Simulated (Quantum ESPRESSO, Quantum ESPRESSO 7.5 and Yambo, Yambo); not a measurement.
# A GW chain in Yambo: BiTeBr (1T monolayer (Janus))

How does a plane-wave GW calculation on BiTeBr (1T monolayer (Janus)) run from the first input to the gap?

Program: Quantum ESPRESSO 7.5 and Yambo 5.3.0. Level of theory: PBE and many-body steps on it, plane waves. Results are calculated unless marked as measured.

Most raw output is cut from this account.

## Step 1: The starting structure

The cell holds 3 atoms: 1 Bi, 1 Te and 1 Br. Cell: a = 4.349 Å, b = 4.349 Å, c = 16.000 Å, α = 90.0°, β = 90.0°, γ = 120.0°. Vacuum lies along c.

The structure was relaxed with PBE. The runs that relaxed it are not among those shown. Spin-orbit coupling is left out unless a step names it.

## Step 2: Ground state

This step: Quantum ESPRESSO 7.5; DFT, PBE, plane waves, norm-conserving pseudopotentials.

The ground-state density comes first.

pw.in reads:

```
&control
  calculation = 'scf'
  prefix = 'x'
  outdir = 'o'
  pseudo_dir = 'pseudo'
/
&system
  ibrav = 0
  nat = 3
  ntyp = 3
  ecutwfc = 88.0
  nbnd = 37
  force_symmorphic = .true.
/
&electrons
  conv_thr = 1e-10
  electron_maxstep = 80
  mixing_beta = 0.5
/
ATOMIC_SPECIES
  Bi 208.98 Bi.upf
  Te 127.6 Te.upf
  Br 79.904 Br.upf
CELL_PARAMETERS angstrom
  4.3492585185 -0.0000000001 0.0000000000
  -2.1746292591 3.7665683647 0.0000000000
  0.0000000000 0.0000000000 16.0000000000
ATOMIC_POSITIONS crystal
  Bi 0.0000000000 0.0000000000 0.5014237274
  Te 0.3333333333 0.6666666667 0.6107572667
  Br 0.6666666667 0.3333333333 0.3878190059
K_POINTS automatic
  9 9 1 0 0 0
```

Launch:

```sh
$ OMP_NUM_THREADS=1 mpirun -n 8 pw.x -nk 8 -in pw.in > pw.out
```

It took 39 s on 8 MPI ranks of Arm Neoverse V2, shared host; peak memory 1.9 GiB.

Numbers from this step:

| Item | Value |
| --- | --- |
| total energy | -17638.3757 eV |
| gap | 1.618 eV |
| k of the valence top | 0.1111, 0.1111, 0 |
| k of the conduction bottom | 0, 0, 0 |
| least direct gap | 1.818 eV |

The gap is indirect, with the least direct gap 0.20 eV higher.

## Step 3: Bands along the symmetry lines

The cheap functional maps the bands first; the places of the edges decide which points the dearer methods must see.

pw.in reads:

```
&control
  calculation = 'bands'
  prefix = 'x'
  outdir = 'o'
  pseudo_dir = 'pseudo'
/
&system
  ibrav = 0
  nat = 3
  ntyp = 3
  ecutwfc = 88.0
  nbnd = 38
  force_symmorphic = .true.
/
&electrons
  conv_thr = 1e-9
  electron_maxstep = 80
  diago_full_acc = .true.
  diago_thr_init = 5e-6
/
ATOMIC_SPECIES
  Bi 208.98 Bi.upf
  Te 127.6 Te.upf
  Br 79.904 Br.upf
CELL_PARAMETERS angstrom
  4.3492585185 -0.0000000001 0.0000000000
  -2.1746292591 3.7665683647 0.0000000000
  0.0000000000 0.0000000000 16.0000000000
ATOMIC_POSITIONS crystal
  Bi 0.0000000000 0.0000000000 0.5014237274
  Te 0.3333333333 0.6666666667 0.6107572667
  Br 0.6666666667 0.3333333333 0.3878190059
K_POINTS crystal
  25
  0.00000000 0.00000000 0.00000000 1
  0.06250000 0.00000000 0.00000000 1
  0.12500000 0.00000000 0.00000000 1
  0.18750000 0.00000000 0.00000000 1
  0.25000000 0.00000000 0.00000000 1
  0.31250000 0.00000000 0.00000000 1
  0.37500000 0.00000000 0.00000000 1
  0.43750000 0.00000000 0.00000000 1
  0.50000000 0.00000000 0.00000000 1
  0.47916667 0.04166667 0.00000000 1
  0.45833333 0.08333333 0.00000000 1
  0.43750000 0.12500000 0.00000000 1
  0.41666666 0.16666666 0.00000000 1
  0.39583333 0.20833333 0.00000000 1
  0.37500000 0.25000000 0.00000000 1
  0.35416666 0.29166666 0.00000000 1
  0.33333333 0.33333333 0.00000000 1
  0.29166666 0.29166666 0.00000000 1
  0.25000000 0.25000000 0.00000000 1
  0.20833333 0.20833333 0.00000000 1
  0.16666666 0.16666666 0.00000000 1
  0.12500000 0.12500000 0.00000000 1
  0.08333333 0.08333333 0.00000000 1
  0.04166667 0.04166667 0.00000000 1
  0.00000000 0.00000000 0.00000000 1
```

It took 17 s on 8 MPI ranks; peak memory 1.6 GiB; 2.3 min of CPU time.

This step gave:

* gap: 1.622 eV
* k of the valence top: 0.0833, 0.0833, 0
* k of the conduction bottom: 0, 0, 0
* least direct gap: 1.818 eV

The gap is 1.622 eV, +0.004 eV from the run before at this level.

Electronic bands along the path, in eV, zero at the top of the highest filled band:

| point | band 29 | band 30 | band 31 | band 32 | band 33 | band 34 | band 35 | band 36 |
| --- | --- | --- | --- | --- | --- | --- | --- | --- |
| Γ | -1.47 | -0.33 | -0.20 | -0.20 | 1.62 | 2.61 | 2.61 | 5.46 |
| halfway | -1.92 | -1.03 | -0.50 | -0.21 | 2.30 | 3.23 | 3.54 | 5.90 |
| M | -2.30 | -1.10 | -0.72 | -0.71 | 2.59 | 3.54 | 3.71 | 5.54 |
| halfway | -2.46 | -1.12 | -0.90 | -0.45 | 3.20 | 3.31 | 3.85 | 6.00 |
| K | -2.87 | -1.19 | -0.86 | -0.40 | 3.06 | 3.82 | 4.00 | 7.17 |
| halfway | -1.84 | -1.04 | -0.79 | -0.08 | 2.79 | 3.05 | 3.64 | 6.04 |
| Γ | -1.47 | -0.33 | -0.20 | -0.20 | 1.62 | 2.61 | 2.61 | 5.46 |

## Step 4: Empty states on the mesh, 6×6×1 mesh, 380 bands

The sums over transitions need many empty states on a uniform mesh; this step solves for them.

pw.in reads:

```
&control
  calculation = 'nscf'
  prefix = 'x'
  outdir = 'o'
  pseudo_dir = 'pseudo'
/
&system
  ibrav = 0
  nat = 3
  ntyp = 3
  ecutwfc = 88.0
  nbnd = 380
  force_symmorphic = .true.
/
&electrons
  conv_thr = 1e-9
  electron_maxstep = 80
  diago_full_acc = .true.
  diago_thr_init = 5e-6
/
ATOMIC_SPECIES
  Bi 208.98 Bi.upf
  Te 127.6 Te.upf
  Br 79.904 Br.upf
CELL_PARAMETERS angstrom
  4.3492585185 -0.0000000001 0.0000000000
  -2.1746292591 3.7665683647 0.0000000000
  0.0000000000 0.0000000000 16.0000000000
ATOMIC_POSITIONS crystal
  Bi 0.0000000000 0.0000000000 0.5014237274
  Te 0.3333333333 0.6666666667 0.6107572667
  Br 0.6666666667 0.3333333333 0.3878190059
K_POINTS automatic
  6 6 1 0 0 0
```

Launch:

```sh
$ OMP_NUM_THREADS=1 mpirun -n 8 pw.x -nk 4 -in pw.in > pw.out
```

Wall time 2.6 min (8 MPI ranks); peak memory 3.7 GiB; 21 min of CPU time.

Numbers from this step:

```yaml
gap: 1.644 eV
k_of_the_valence_top: 0, 0.1667, 0
k_of_the_conduction_bottom: 0, 0, 0
least_direct_gap: 1.818 eV
k_points_computed: 7
lowest_point_of_the_top_converged_band_above_the_valence_top: 69.5591 eV
```

On this mesh the gap is 1.644 eV.

## Step 5: Conversion and set-up

This step: Yambo 5.3.0; conversion and set-up on PBE, plane waves, norm-conserving pseudopotentials.

The states are converted to the many-body program's format and the q mesh is built.

Launch:

```sh
$ (cd o/x.save; p2y > p2y.log; mv SAVE ../..); yambo > setup.log
```

## Step 6: Screening and self-energy, 6×6×1 mesh, 194 bands, screening to 108.8 eV

Now the one-shot GW correction: screening in the RPA, then the self-energy of the levels asked for.

This step: G0W0 on PBE, plane waves, norm-conserving pseudopotentials.

gw2.in reads:

```
HF_and_locXC
gw0
dyson
ppa
em1d
rim_cut
rim_w
RandQpts= 3000000
RandGvec= 100 RL
CUTGeo= "slab z"
RandGvecW= 9 RL
EXXRLvcs= 88 Ry
VXCRLvcs= 352 Ry
Chimod= "HARTREE"
% BndsRnXp
 1 | 194 |
%
NGsBlkXp= 8 Ry
% LongDrXp
 1 | 1 | 0 |
%
% GbndRnge
 1 | 194 |
%
DysSolver= "n"
ExtendOut
PPAPntXp= 27.21138 eV
% QPkrange
 2 | 2 | 31 | 34 |
 1 | 1 | 31 | 34 |
%
```

Launch:

```sh
$ OMP_NUM_THREADS=1 mpirun -n 8 yambo -F gw2.in -J gw2 -C gw2 > gw2.log
```

This step gave:

| Property | Result |
| --- | --- |
| G0W0 gap on the points computed | 2.842 eV |
| starting gap on the mesh | 1.644 eV |
| k of the valence top | 0, 0.1667, 0 |
| k of the conduction bottom | 0, 0, 0 |
| least direct G0W0 gap on the computed points | 2.877 eV |
| Z at the valence top | 0.7611 |
| Z at the conduction bottom | 0.7775 |

The gap on the mesh goes from 1.64 eV to 2.84 eV, a correction of +1.20 eV. The start differs from the 1.62 eV found before because the two sample other k points.

Limits: finite bands, cutoff and mesh; no spin-orbit coupling. v1 is the top filled band, c1 the lowest empty one. The levels before and after the correction (eV, zero at the valence-band top of each column):

|  | conduction bottom | valence top |
| --- | --- | --- |
| Kohn-Sham | 1.64 | 0.00 |
| G0W0 | 2.84 | 0.00 |

|  | level | energy (eV) |
| --- | --- | --- |
| Kohn-Sham | Γ v2-v1 | -0.175 |
| Kohn-Sham | Γ c1 | 1.644 |
| Kohn-Sham | Γ c2 | 2.630 |
| Kohn-Sham | (0 0.167 0) v2 | -0.343 |
| Kohn-Sham | (0 0.167 0) v1 | 0.000 |
| Kohn-Sham | (0 0.167 0) c1 | 2.202 |
| Kohn-Sham | (0 0.167 0) c2 | 2.992 |
| G0W0 | Γ v2-v1 | -0.035 |
| G0W0 | Γ c1 | 2.842 |
| G0W0 | Γ c2 | 3.960 |
| G0W0 | (0 0.167 0) v2 | -0.340 |
| G0W0 | (0 0.167 0) v1 | 0.000 |
| G0W0 | (0 0.167 0) c1 | 3.427 |
| G0W0 | (0 0.167 0) c2 | 4.356 |

## Step 7: Where the time went

Times are wall times on the hardware named with each run, good to a factor of about two.

| step | time | memory (GiB) |
| --- | --- | --- |
| ground state | 39 s | 1.9 |
| bands along the symmetry lines | 17 s | 1.6 |
| empty states on the mesh | 2.6 min | 3.7 |

## Step 8: Outcome

```
PBE gap                              : 1.62 eV, indirect
G0W0 gap on the mesh                 : 2.84 eV
G0W0 gap over the zone (rigid shift) : 2.82 eV
GW settings                          : 6×6×1 mesh, 194 bands, screening to 108.8 eV, Godby-Needs plasmon pole
known limits                         : not at the basis limit; no spin-orbit coupling
```

G0W0 moves the gap on the mesh from 1.64 eV to 2.84 eV (+1.20 eV), with Z of 0.76 and 0.78 at the edges. The mesh misses the band edges by 0.03 eV in all; a rigid shift gives 2.82 eV for the zone. Only 2 of the mesh's irreducible points were corrected, so a valley elsewhere could overtake. The dearest step here is «screening and self-energy». Bands and cutoff are finite, so the gap is not at the basis limit. The miss can reach some tenths of an eV and take either sign; the mesh is an error of its own. In the G0W0 run levels were corrected at 2 k points alone, so a gap called «on the mesh» is the least over those, and an edge elsewhere would be missed. Where an edge is built on 6p states of lead, bismuth or thallium, scalar-relativistic gaps usually stand too wide, by a few tenths to over one eV. The many-body steps are scalar-relativistic: spin-orbit coupling is not in them.

[Paths, hosts, dates, memory and timing lines, banners, echoed tables and standing remarks are left out of the program output.]

[Logs are printed without paths, hosts, clocks, repeated set-up lines and the standing remarks that a program may print on its own settings, such as how far it seeks lower states.]

[Runs of the session that timed out or met a known fault of the program may be left out.]

[Hosts, paths, dates, database ids (printed as entryN), source tags and the programs' standing remarks are cut or masked in the printed files.]
